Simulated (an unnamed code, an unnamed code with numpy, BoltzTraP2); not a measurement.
# Carriers in CePbS3 (invented, started as perovskite), part 2 of 3

Aim: where do the bands of CePbS3 (invented, started as perovskite) have their extrema, how heavy are electrons and holes, and what Seebeck coefficient follows?

unnamed code; DFT LDA, scalar-relativistic, plane waves, PAW.

So far, gap on the ground-state mesh (eV): step 2 (a first look on a coarse mesh) 0.469; step 3 (relaxing cell and atoms, k-mesh 8×8×8, smearing width 0.02 eV) 0.566. The relaxed cell has a = 5.157 Å (conventional setting).

### Step 6. Bands over the whole zone

Transport needs the bands over the whole zone. They are solved at fixed density on 10×10×10 points, with empty bands.

input.yaml reads:

```yaml
crystal:
  lattice:
    - [5.1569632269, 0.0, 0.0]
    - [0.0, 5.1569632269, 0.0]
    - [0.0, 0.0, 5.1569632269]
  atoms:
    - { symbol: Pb, position: [0.0, 0.0, 0.0] }
    - { symbol: Ce, position: [0.5, 0.5, 0.5] }
    - { symbol: S, position: [0.5, 0.5, 0.0] }
    - { symbol: S, position: [0.5, 0.0, 0.5] }
    - { symbol: S, position: [0.0, 0.5, 0.5] }
kpoints:
  mp_grid: { grid: [8, 8, 8] }
  band_path:
    path:
      - [[0.0, 0.0, 0.0], [0.0, 0.5, 0.0], [0.5, 0.5, 0.0], [0.0, 0.0, 0.0], [0.5, 0.5, 0.5], [0.0, 0.5, 0.0]]
      - [[0.5, 0.5, 0.5], [0.5, 0.5, 0.0]]
    npoints: 8
hamiltonian:
  xc: lda
scf:
  occupations: { method: gaussian, width: 0.01 }
  n_extra_bands: 11
output:
  eigenvalues: true
  boltztrap: { nscf_kmesh: [10, 10, 10] }
checkpoint:
  read: start.run
  write: ck
  compress: false
  write_wavefunctions: false
  write_every: 100000
```

Started as:

```bash
dft run input.yaml --threads 4 --pin off --max-ram 9216MiB --backend cpu --events-out ev --progress --plain --runs-dir out
```

Numbers of over 12 decimals in the logs are rounded to 6 here.

The program printed:

```text
[...]
Crystal: 5 atoms, lattice volume = 137.146 Å³
Basis set: ecut = 420 eV, 2721 PW (Γ)
Bands: 33, of which v1, the nominal top of the filled ones, is band 22 counted from 1 (21 counted from 0)
Symmetry: 48 space group operations
[...]
k-points: 35 of 512
[...]
SCF iter   7: F=-20612.739167 eV  HF=-20612.739167 eV  |F-HF|=3.64e-12  |Δ(HF+E_count)|=  1.09e-11  Δρ=5.75e-8  dr2=3.75e-12  ethr=1.00e-12  ⟨swp⟩=1.0  Hψ=2450  notcnv=0
SCF 1 converged in 7 iterations: F = -20612.739167 eV  dr2 = 3.75e-12
[...]
NSCF: frozen V_eff on 50 k-points
[...]
SCF converged after 7 iterations
Free energy (F): -20612.739167 eV
[...]
Internal energy: -20612.739167 eV  (E = F + TS)
E sigma→0 (E₀):  -20612.739167 eV
Fermi energy:    7.033872 eV
[...]
--- Band table (eV; the first three rows and the last of 35) ---
  k-point 0: bands = [... 18 lower, 5.4683, 6.1457, 6.1457, 6.1457, 7.9820, 8.3756, 8.3756, 8.3756, ... 7 higher]
  k-point 1: bands = [... 18 lower, 5.4174, 5.8050, 6.1421, 6.1421, 7.9793, 8.2314, 8.2314, 8.3684, ... 7 higher]
  k-point 2: bands = [... 18 lower, 5.2543, 5.3005, 6.1378, 6.1378, 7.9731, 8.1110, 8.1110, 8.2230, ... 7 higher]
  k-point 34: bands = [... 18 lower, 3.5918, 6.7509, 6.7509, 6.7509, 7.9246, 7.9246, 7.9246, 7.9346, ... 7 higher]
```

It took 3.9 s on 4 threads of Intel Xeon Platinum 8488C (Sapphire Rapids), shared host; peak memory 0.56 GiB; 14 s of CPU time.

Electronic bands along the path, in eV, zero at the Fermi level of the run; v1 is the highest filled band, c1 the lowest empty one:

| point | v4 | v3 | v2 | v1 | c1 | c2 | c3 | c4 |
| --- | --- | --- | --- | --- | --- | --- | --- | --- |
| Γ | -1.57 | -0.89 | -0.89 | -0.89 | 0.95 | 1.34 | 1.34 | 1.34 |
| halfway | -1.78 | -1.73 | -0.90 | -0.90 | 0.94 | 1.08 | 1.08 | 1.19 |
| X | -1.87 | -1.65 | -0.90 | -0.90 | 0.28 | 0.93 | 1.01 | 1.01 |
| halfway | -2.15 | -2.10 | -1.00 | -0.92 | 0.72 | 0.79 | 0.94 | 1.13 |
| M | -2.38 | -2.38 | -0.93 | -0.29 | 0.33 | 0.82 | 0.82 | 0.91 |
| halfway | -2.03 | -1.71 | -1.20 | -0.91 | 0.77 | 0.88 | 0.98 | 1.19 |
| Γ | -1.57 | -0.89 | -0.89 | -0.89 | 0.95 | 1.34 | 1.34 | 1.34 |
| halfway | -2.09 | -1.34 | -1.34 | -1.05 | 0.28 | 0.96 | 0.96 | 0.99 |
| R | -3.44 | -0.28 | -0.28 | -0.28 | 0.89 | 0.89 | 0.89 | 0.90 |
| halfway | -2.15 | -1.29 | -1.18 | -0.86 | 0.80 | 0.88 | 0.94 | 1.04 |
| X | -1.87 | -1.65 | -0.90 | -0.90 | 0.28 | 0.93 | 1.01 | 1.01 |
| jump to R | -3.44 | -0.28 | -0.28 | -0.28 | 0.89 | 0.89 | 0.89 | 0.90 |
| halfway | -2.21 | -1.02 | -1.02 | -0.29 | 0.82 | 0.86 | 0.86 | 0.90 |
| M | -2.38 | -2.38 | -0.93 | -0.29 | 0.33 | 0.82 | 0.82 | 0.91 |

The path shows an indirect gap of 0.57 eV (valence top at R, conduction bottom between Γ and R). The least direct gap is 0.62 eV.

### Step 7. Locating the extrema

An extremum need not lie on a mesh point. Small steps around each candidate give slope and curvature, and a Newton step moves towards the true extremum.

input.yaml, the sections that differ from step 6:

```yaml
kpoints:
  mp_grid: { grid: [8, 8, 8] }
output:
  eigenvalues: true
  eigenstates:
    kpoints:
      - [0.2, 0.2, 0.3]
      - [0.25, 0.2, 0.3]
      - [0.2, 0.25, 0.3]
      - [0.2, 0.2, 0.35]
      - [0.235355339, 0.235355339, 0.3]
      - [0.235355339, 0.164644661, 0.3]
      - [0.235355339, 0.2, 0.335355339]
      - [0.235355339, 0.2, 0.264644661]
      - [0.2, 0.235355339, 0.335355339]
      - [0.2, 0.235355339, 0.264644661]
      - [0.15, 0.2, 0.3]
      - [0.2, 0.15, 0.3]
      - [0.2, 0.2, 0.25]
      - [0.164644661, 0.164644661, 0.3]
      - [0.164644661, 0.235355339, 0.3]
      - [0.164644661, 0.2, 0.264644661]
      - [0.164644661, 0.2, 0.335355339]
      - [0.2, 0.164644661, 0.264644661]
      - [0.2, 0.164644661, 0.335355339]
# crystal, hamiltonian, scf, checkpoint: as in step 6
```

The program printed:

```text
[...]
Crystal: 5 atoms, lattice volume = 137.146 Å³
Basis set: ecut = 420 eV, 2721 PW (Γ)
Bands: 33, of which v1, the nominal top of the filled ones, is band 22 counted from 1 (21 counted from 0)
Symmetry: 48 space group operations
[...]
k-points: 35 of 512
[...]
SCF iter   7: F=-20612.739167 eV  HF=-20612.739167 eV  |F-HF|=3.64e-12  |Δ(HF+E_count)|=  1.09e-11  Δρ=5.75e-8  dr2=3.75e-12  ethr=1.00e-12  ⟨swp⟩=1.0  Hψ=2450  notcnv=0
SCF 1 converged in 7 iterations: F = -20612.739167 eV  dr2 = 3.75e-12
[...]
SCF converged after 7 iterations
Free energy (F): -20612.739167 eV
[...]
Internal energy: -20612.739167 eV  (E = F + TS)
E sigma→0 (E₀):  -20612.739167 eV
Fermi energy:    7.033872 eV
[...]
--- Band table (eV; the first three rows and the last of 35) ---
  k-point 0: bands = [... 18 lower, 5.4683, 6.1457, 6.1457, 6.1457, 7.9820, 8.3756, 8.3756, 8.3756, ... 7 higher]
  k-point 1: bands = [... 18 lower, 5.4174, 5.8050, 6.1421, 6.1421, 7.9793, 8.2314, 8.2314, 8.3684, ... 7 higher]
  k-point 2: bands = [... 18 lower, 5.2543, 5.3005, 6.1378, 6.1378, 7.9731, 8.1110, 8.1110, 8.2230, ... 7 higher]
  k-point 34: bands = [... 18 lower, 3.5918, 6.7509, 6.7509, 6.7509, 7.9246, 7.9246, 7.9246, 7.9346, ... 7 higher]
```

The job ended after 2.3 s (4 threads; peak memory 0.57 GiB).

### Step 8. Locating the extrema

input.yaml, the sections that differ from step 7:

```yaml
output:
  eigenvalues: true
  eigenstates:
    kpoints:
      - [0.241605674, 0.241605674, 0.253492626]
      - [0.258272341, 0.241605674, 0.253492626]
      - [0.241605674, 0.258272341, 0.253492626]
      - [0.241605674, 0.241605674, 0.270159293]
      - [0.253390787, 0.253390787, 0.253492626]
      - [0.253390787, 0.229820561, 0.253492626]
      - [0.253390787, 0.241605674, 0.265277739]
      - [0.253390787, 0.241605674, 0.241707513]
      - [0.241605674, 0.253390787, 0.265277739]
      - [0.241605674, 0.253390787, 0.241707513]
      - [0.224939007, 0.241605674, 0.253492626]
      - [0.241605674, 0.224939007, 0.253492626]
      - [0.241605674, 0.241605674, 0.23682596]
      - [0.229820561, 0.229820561, 0.253492626]
      - [0.229820561, 0.253390787, 0.253492626]
      - [0.229820561, 0.241605674, 0.241707513]
      - [0.229820561, 0.241605674, 0.265277739]
      - [0.241605674, 0.229820561, 0.241707513]
      - [0.241605674, 0.229820561, 0.265277739]
# crystal, kpoints, hamiltonian, scf, checkpoint: as in step 7
```

The program printed:

```text
[...]
Crystal: 5 atoms, lattice volume = 137.146 Å³
Basis set: ecut = 420 eV, 2721 PW (Γ)
Bands: 33, of which v1, the nominal top of the filled ones, is band 22 counted from 1 (21 counted from 0)
Symmetry: 48 space group operations
[...]
k-points: 35 of 512
[...]
--- Band table (eV; the first three rows and the last of 35) ---
  k-point 0: bands = [... 18 lower, 5.4683, 6.1457, 6.1457, 6.1457, 7.9820, 8.3756, 8.3756, 8.3756, ... 7 higher]
  k-point 1: bands = [... 18 lower, 5.4174, 5.8050, 6.1421, 6.1421, 7.9793, 8.2314, 8.2314, 8.3684, ... 7 higher]
  k-point 2: bands = [... 18 lower, 5.2543, 5.3005, 6.1378, 6.1378, 7.9731, 8.1110, 8.1110, 8.2230, ... 7 higher]
  k-point 34: bands = [... 18 lower, 3.5918, 6.7509, 6.7509, 6.7509, 7.9246, 7.9246, 7.9246, 7.9346, ... 7 higher]
[key lines of the parts left out:]
SCF converged after 7 iterations
Free energy (F): -20612.739167 eV
Fermi energy:    7.033872 eV
```

Wall time 2.3 s (4 threads); peak memory 0.54 GiB; 8 s of CPU time.

### Step 9. Curvature at the band edges

Central differences along 13 directions give the curvature at each extremum. Two step lengths are used, which the caption names.

input.yaml, the sections that differ from step 8:

```yaml
output:
  eigenvalues: true
  eigenstates:
    kpoints:
      - [0.0, 0.0, -0.5]
      - [0.00656605, 0.0, -0.5]
      - [0.0, 0.00656605, -0.5]
      - [0.0, 0.0, -0.49343395]
      - [0.004642898, 0.004642898, -0.5]
      - [0.004642898, -0.004642898, -0.5]
      - [0.004642898, 0.0, -0.495357102]
      - [0.004642898, 0.0, -0.504642898]
      [... 204 more points cut here ...]
# crystal, kpoints, hamiltonian, scf, checkpoint: as in step 8
```

The program printed:

```text
[...]
Crystal: 5 atoms, lattice volume = 137.146 Å³
Basis set: ecut = 420 eV, 2721 PW (Γ)
Bands: 33, of which v1, the nominal top of the filled ones, is band 22 counted from 1 (21 counted from 0)
Symmetry: 48 space group operations
[...]
k-points: 35 of 512
[...]
SCF iter   7: F=-20612.739167 eV  HF=-20612.739167 eV  |F-HF|=3.64e-12  |Δ(HF+E_count)|=  1.09e-11  Δρ=5.75e-8  dr2=3.75e-12  ethr=1.00e-12  ⟨swp⟩=1.0  Hψ=2450  notcnv=0
SCF 1 converged in 7 iterations: F = -20612.739167 eV  dr2 = 3.75e-12
[...]
SCF converged after 7 iterations
Free energy (F): -20612.739167 eV
[...]
Internal energy: -20612.739167 eV  (E = F + TS)
E sigma→0 (E₀):  -20612.739167 eV
Fermi energy:    7.033872 eV
[...]
--- Band table (eV; the first three rows and the last of 35) ---
  k-point 0: bands = [... 18 lower, 5.4683, 6.1457, 6.1457, 6.1457, 7.9820, 8.3756, 8.3756, 8.3756, ... 7 higher]
  k-point 1: bands = [... 18 lower, 5.4174, 5.8050, 6.1421, 6.1421, 7.9793, 8.2314, 8.2314, 8.3684, ... 7 higher]
  k-point 2: bands = [... 18 lower, 5.2543, 5.3005, 6.1378, 6.1378, 7.9731, 8.1110, 8.1110, 8.2230, ... 7 higher]
  k-point 34: bands = [... 18 lower, 3.5918, 6.7509, 6.7509, 6.7509, 7.9246, 7.9246, 7.9246, 7.9346, ... 7 higher]
```

Elapsed: 6.9 s, on 4 threads; peak memory 0.78 GiB; 26 s of CPU time.

This step gave:

* gap: 0.5657 eV
* least direct gap at the extrema: 0.6162 eV

Principal masses from central differences at 0.008 and 0.03 1/Å; none where several bands meet, where no mass tensor could be fitted or where the gap at the point is too small for a parabola. Band extrema:

| band | point | k1 | k2 | k3 | valleys in the zone | degeneracy | E - E_VBM (eV) | direct gap there (eV) | m1 (m_e) | m2 (m_e) | m3 (m_e) | DOS mass of one valley (m_e) | conductivity mass (m_e) | non-parabolicity (1/eV) |
| --- | --- | --- | --- | --- | --- | --- | --- | --- | --- | --- | --- | --- | --- | --- |
| conduction | X | 0 | 0 | -0.5 | 3 | 1 | 0.5678 | 1.182 | 0.265 | 0.309 | 0.309 | 0.294 | 0.293 | - |
| conduction | M | 0 | -0.5 | -0.5 | 3 | 1 | 0.6086 | 0.6162 | 0.351 | 0.627 | 0.627 | 0.517 | 0.497 | - |
| conduction | Γ-R 0.49 | 0.2474 | 0.2474 | 0.2472 | 8 | 1 | 0.5657 | 1.339 | 0.257 | 0.403 | 0.403 | 0.347 | 0.339 | - |
| valence | R | -0.5 | -0.5 | -0.5 | 1 | 3 | 0 | 1.174 | - | - | - | - | - | - |

Cartesian directions of the cell. Directional masses, by row:

| band | point | branch from the edge | offset from the edge (eV) | m along 100 (m_e) | m along 010 (m_e) | m along 001 (m_e) | m along 110 (m_e) | m along 101 (m_e) | m along 011 (m_e) | m along 111 (m_e) |
| --- | --- | --- | --- | --- | --- | --- | --- | --- | --- | --- |
| conduction | X | 1 | 0 | 0.309 | 0.309 | 0.265 | 0.309 | 0.286 | 0.286 | 0.293 |
| conduction | M | 1 | 0 | 0.351 | 0.627 | 0.627 | 0.45 | 0.45 | 0.627 | 0.496 |
| conduction | Γ-R 0.49 | 1 | 0 | 0.339 | 0.339 | 0.339 | 0.293 | 0.293 | 0.293 | 0.257 |
| valence | R | 1 | 0 | - | - | - | 1.06 | 1.06 | 1.06 | 0.802 |
| valence | R | 2 | 0 | 0.427 | 0.427 | 0.427 | 0.705 | 0.705 | 0.705 | 0.58 |
| valence | R | 3 | 0 | 0.427 | 0.427 | 0.427 | 0.427 | 0.427 | 0.427 | 0.58 |

The band alignment (eV, zero at the valence-band maximum):

|  | energy (eV) |
| --- | --- |
| conduction X | 0.57 |
| conduction M | 0.61 |
| conduction Γ-R 0.49 | 0.57 |
| valence R | 0.00 |
| valence R | 0.00 |
| valence R | 0.00 |

The refined gap is 0.566 eV, within a few meV of the value on the ground-state mesh. The valence top is threefold here, which spin–orbit coupling would split.

### Step 10. Boltzmann transport at constant relaxation time

Boltzmann transport with one relaxation time: doping only moves the chemical potential, and τ drops out of the Seebeck and Hall coefficients.

This step: DFT LDA, scalar-relativistic, plane waves, PAW (unnamed code with numpy post-processing).

Numbers from this step:

| Item | Value |
| --- | --- |
| hole density-of-states mass at 300 K | 4.26 m_e, all valleys |
| electron density-of-states mass at 300 K | 1.74 m_e, all valleys; rough where light |
| gap used | 0.5657 eV |

Rigid bands, constant relaxation time; rows that the mesh does not resolve are left out; x, y and z agree. Transport, by row, the first 40 of 48 rows:

| T (K) | doping (cm^-3, + holes) | mu - E_VBM (eV) | S x (uV/K) | sigma/tau x (1/(Ω m s)) | kappa_e/tau x (W/(m K s)) | S² sigma/tau x (W/(m K² s)) | R_H, B along z (cm³/C) | Lorenz number (1e-8 V²/K²) | conductivity mass (m_e) | minority/majority carriers | mean S with tau ~ 1/DOS (uV/K) |
| --- | --- | --- | --- | --- | --- | --- | --- | --- | --- | --- | --- |
| 300 | -1.00e21 | 0.7149 | -71.9 | 5.74e19 | 3.73e14 | 2.97e11 | -0.00597 | 2.17 | 0.491 | 2.20e-13 | -32.1 |
| 300 | -3.00e20 | 0.636 | -135.2 | 1.94e19 | 1.19e14 | 3.55e11 | -0.0202 | 2.04 | 0.436 | 1.50e-11 | -83.8 |
| 300 | -1.00e20 | 0.5902 | -210.6 | 6.77e18 | 4.00e13 | 3.00e11 | -0.0608 | 1.97 | 0.416 | 2.70e-10 | -148.5 |
| 300 | -3.00e19 | 0.5521 | -305.5 | 2.07e18 | 1.20e13 | 1.93e11 | -0.203 | 1.94 | 0.409 | 3.90e-9 | -237.8 |
| 300 | -1.00e19 | 0.5216 | -397.3 | 6.94e17 | 4.01e12 | 1.10e11 | -0.608 | 1.93 | 0.406 | 3.80e-8 | -327.7 |
| 300 | -3.00e18 | 0.4897 | -500 | 2.09e17 | 1.20e12 | 5.22e10 | -2.03 | 1.92 | 0.405 | 4.40e-7 | -429.6 |
| 300 | -1.00e18 | 0.4611 | -594.3 | 6.96e16 | 4.02e11 | 2.46e10 | -6.08 | 1.92 | 0.405 | 4.00e-6 | -523.8 |
| 300 | -1.00e17 | 0.4014 | -792 | 6.96e15 | 4.28e10 | 4.37e9 | -60.8 | 2.05 | 0.405 | 4.00e-4 | -721.7 |
| 300 | 1.00e17 | 0.199 | 842.4 | 4.19e15 | 2.27e10 | 2.98e9 | 48.8 | 1.8 | 0.672 | 4.00e-4 | 830.1 |
| 300 | 1.00e18 | 0.1395 | 645.5 | 4.19e16 | 1.82e11 | 1.75e10 | 4.9 | 1.45 | 0.673 | 4.00e-6 | 635 |
| 300 | 3.00e18 | 0.1109 | 550.8 | 1.26e17 | 5.47e11 | 3.81e10 | 1.63 | 1.45 | 0.673 | 4.40e-7 | 540.3 |
| 300 | 1.00e19 | 0.0795 | 447.1 | 4.19e17 | 1.83e12 | 8.37e10 | 0.489 | 1.46 | 0.673 | 3.90e-8 | 436.7 |
| 300 | 3.00e19 | 0.05 | 352.5 | 1.26e18 | 5.53e12 | 1.56e11 | 0.163 | 1.47 | 0.674 | 4.20e-9 | 342.2 |
| 300 | 1.00e20 | 0.0152 | 249 | 4.16e18 | 1.90e13 | 2.58e11 | 0.0488 | 1.52 | 0.677 | 3.20e-10 | 239.2 |
| 300 | 3.00e20 | -0.0244 | 156.5 | 1.23e19 | 6.14e13 | 3.01e11 | 0.0162 | 1.67 | 0.689 | 2.30e-11 | 147.4 |
| 300 | 1.00e21 | -0.1 | 69.6 | 3.79e19 | 2.35e14 | 1.84e11 | 0.00494 | 2.06 | 0.743 | 3.80e-13 | 62.6 |
| 600 | -1.00e21 | 0.6907 | -124.6 | 5.02e19 | 4.90e14 | 7.79e11 | -0.00615 | 1.63 | 0.562 | 7.70e-7 | -66.9 |
| 600 | -3.00e20 | 0.5967 | -211.7 | 1.69e19 | 1.64e14 | 7.56e11 | -0.0206 | 1.62 | 0.501 | 1.60e-5 | -148.5 |
| 600 | -1.00e20 | 0.5293 | -299.7 | 5.83e18 | 5.71e13 | 5.24e11 | -0.0619 | 1.63 | 0.483 | 1.80e-4 | -233.1 |
| 600 | -3.00e19 | 0.4632 | -399 | 1.78e18 | 1.98e13 | 2.83e11 | -0.205 | 1.86 | 0.476 | 0.0021 | -331.4 |
| 600 | -1.00e19 | 0.4061 | -477 | 6.12e17 | 1.38e13 | 1.39e11 | -0.59 | 3.77 | 0.469 | 0.019 | -413.4 |
| 600 | -3.00e18 | 0.3512 | -459.6 | 2.32e17 | 2.33e13 | 4.91e10 | -1.36 | 16.7 | - | 0.15 | -427.9 |
| 600 | -1.00e18 | 0.3211 | -303.4 | 1.56e17 | 3.29e13 | 1.44e10 | -1.47 | 35 | - | 0.5 | -323 |
| 600 | -1.00e17 | 0.3048 | -150.8 | 1.39e17 | 3.67e13 | 3.16e9 | -1.12 | 44 | - | 0.93 | -203.4 |
| 600 | 1.00e17 | 0.3011 | -111.1 | 1.37e17 | 3.72e13 | 1.69e9 | -0.992 | 45.3 | - | 0.93 | -170.1 |
| 600 | 1.00e18 | 0.2848 | 71.3 | 1.36e17 | 3.73e13 | 6.92e8 | -0.354 | 45.7 | - | 0.5 | -6.1 |
| 600 | 3.00e18 | 0.2546 | 342.5 | 1.72e17 | 3.02e13 | 2.01e10 | 0.502 | 29.3 | - | 0.15 | 278 |
| 600 | 1.00e19 | 0.1998 | 470.7 | 4.10e17 | 1.55e13 | 9.07e10 | 0.434 | 6.3 | 0.701 | 0.019 | 449.3 |
| 600 | 3.00e19 | 0.1429 | 410.4 | 1.18e18 | 1.43e13 | 1.98e11 | 0.162 | 2.03 | 0.72 | 0.0021 | 398.4 |
| 600 | 1.00e20 | 0.0774 | 311 | 3.88e18 | 3.55e13 | 3.76e11 | 0.0494 | 1.52 | 0.725 | 1.80e-4 | 300.3 |
| 600 | 3.00e20 | 0.0107 | 217.7 | 1.15e19 | 1.07e14 | 5.45e11 | 0.0165 | 1.55 | 0.736 | 1.60e-5 | 207.4 |
| 600 | 1.00e21 | -0.0888 | 120.3 | 3.64e19 | 3.88e14 | 5.28e11 | 0.005 | 1.77 | 0.774 | 7.20e-7 | 110.7 |
| 900 | -1.00e21 | 0.6488 | -159.2 | 4.06e19 | 4.41e14 | 1.03e12 | -0.00675 | 1.21 | 0.695 | 1.80e-4 | -100.7 |
| 900 | -3.00e20 | 0.534 | -253.4 | 1.36e19 | 1.74e14 | 8.77e11 | -0.0222 | 1.42 | 0.621 | 0.0027 | -191.9 |
| 900 | -1.00e20 | 0.4437 | -326.2 | 4.90e18 | 1.38e14 | 5.21e11 | -0.0621 | 3.13 | 0.59 | 0.025 | -265.1 |
| 900 | -3.00e19 | 0.3627 | -299.5 | 2.03e18 | 2.34e14 | 1.82e11 | -0.124 | 12.8 | - | 0.19 | -251 |
| 900 | -1.00e19 | 0.322 | -175.2 | 1.50e18 | 3.05e14 | 4.61e10 | -0.111 | 22.5 | - | 0.55 | -144.9 |
| 900 | -3.00e18 | 0.3057 | -98.8 | 1.41e18 | 3.23e14 | 1.38e10 | -0.0854 | 25.5 | - | 0.83 | -77.6 |
| 900 | -1.00e18 | 0.301 | -74.6 | 1.39e18 | 3.26e14 | 7.76e9 | -0.0759 | 26 | - | 0.94 | -56.1 |
| 900 | -1.00e17 | 0.2989 | -63.5 | 1.39e18 | 3.28e14 | 5.60e9 | -0.0713 | 26.2 | - | 0.99 | -46.2 |

Mean of the diagonal. The Seebeck coefficient by p-type doping:

| p-type doping (cm^-3) | 300 K (μV/K) | 600 K (μV/K) | 900 K (μV/K) |
| --- | --- | --- | --- |
| 1.0e17 | 842 | -111 | -61 |
| 1.0e18 | 646 | 71.3 | -49.8 |
| 3.0e18 | 551 | 342 | -24.7 |
| 1.0e19 | 447 | 471 | 61.3 |
| 3.0e19 | 352 | 410 | 232 |
| 1.0e20 | 249 | 311 | 316 |
| 3.0e20 | 156 | 218 | 252 |
| 1.0e21 | 69.6 | 120 | 155 |

The density of states has structure finer than the step of the table below, so its rows give means over 0.1 eV, whole bins alone (the curve runs from -1.5 to 2.06 eV). Peaks (eV: height): -0.92: 10.5, -0.62: 10.5, 1.20: 39.0, 1.48: 32.3.

The density of states by energy, zero at the valence-band maximum; means over each step:

| energy (eV) | density of states (states/eV/cell) |
| --- | --- |
| -1.4 | 5.70 |
| -1.3 | 6.81 |
| -1.2 | 3.16 |
| -1.1 | 2.47 |
| -1.0 | 6.34 |
| -0.9 | 8.45 |
| -0.8 | 6.18 |
| -0.7 | 6.51 |
| -0.6 | 5.61 |
| -0.5 | 2.13 |
| -0.4 | 1.92 |
| -0.3 | 1.75 |
| -0.2 | 1.67 |
| -0.1 | 1.52 |
| 0.0 | 0.606 |
| 0.1 | 0 |
| 0.2 | 0 |
| 0.3 | 0 |
| 0.4 | 0 |
| 0.5 | 5.0e-5 |
| 0.6 | 0.433 |
| 0.7 | 1.45 |
| 0.8 | 2.69 |
| 0.9 | 5.05 |
| 1.0 | 5.25 |
| 1.1 | 9.85 |
| 1.2 | 29.1 |
| 1.3 | 19.3 |
| 1.4 | 16.7 |
| 1.5 | 26.0 |
| 1.6 | 16.3 |
| 1.7 | 8.96 |
| 1.8 | 10.4 |
| 1.9 | 9.61 |
| 2.0 | 7.19 |

The hot, lightly doped rows show conduction by both carriers. Its onset is set by the gap, which a semilocal level does not get right.

Settings: bands on 10×10×10 points, 416 star functions (5 a point), sums on 70×70×70; no shift of the gap.

The thermal density-of-states mass of electrons, 1.7 mₑ, differs from 1.4 mₑ from the curvature and the valley count: further valleys within a few kT add their states.

(Continued in part 3 of 3.)

[Launcher and loader lines and one remark on files are left out of these logs.]

[Logs are printed without paths, hosts, clocks, repeated set-up lines and the standing remarks that a program may print on its own settings, such as how far it seeks lower states.]

[Hosts, paths, dates, database ids (printed as entryN), source tags and the programs' standing remarks are cut or masked in the printed files.]
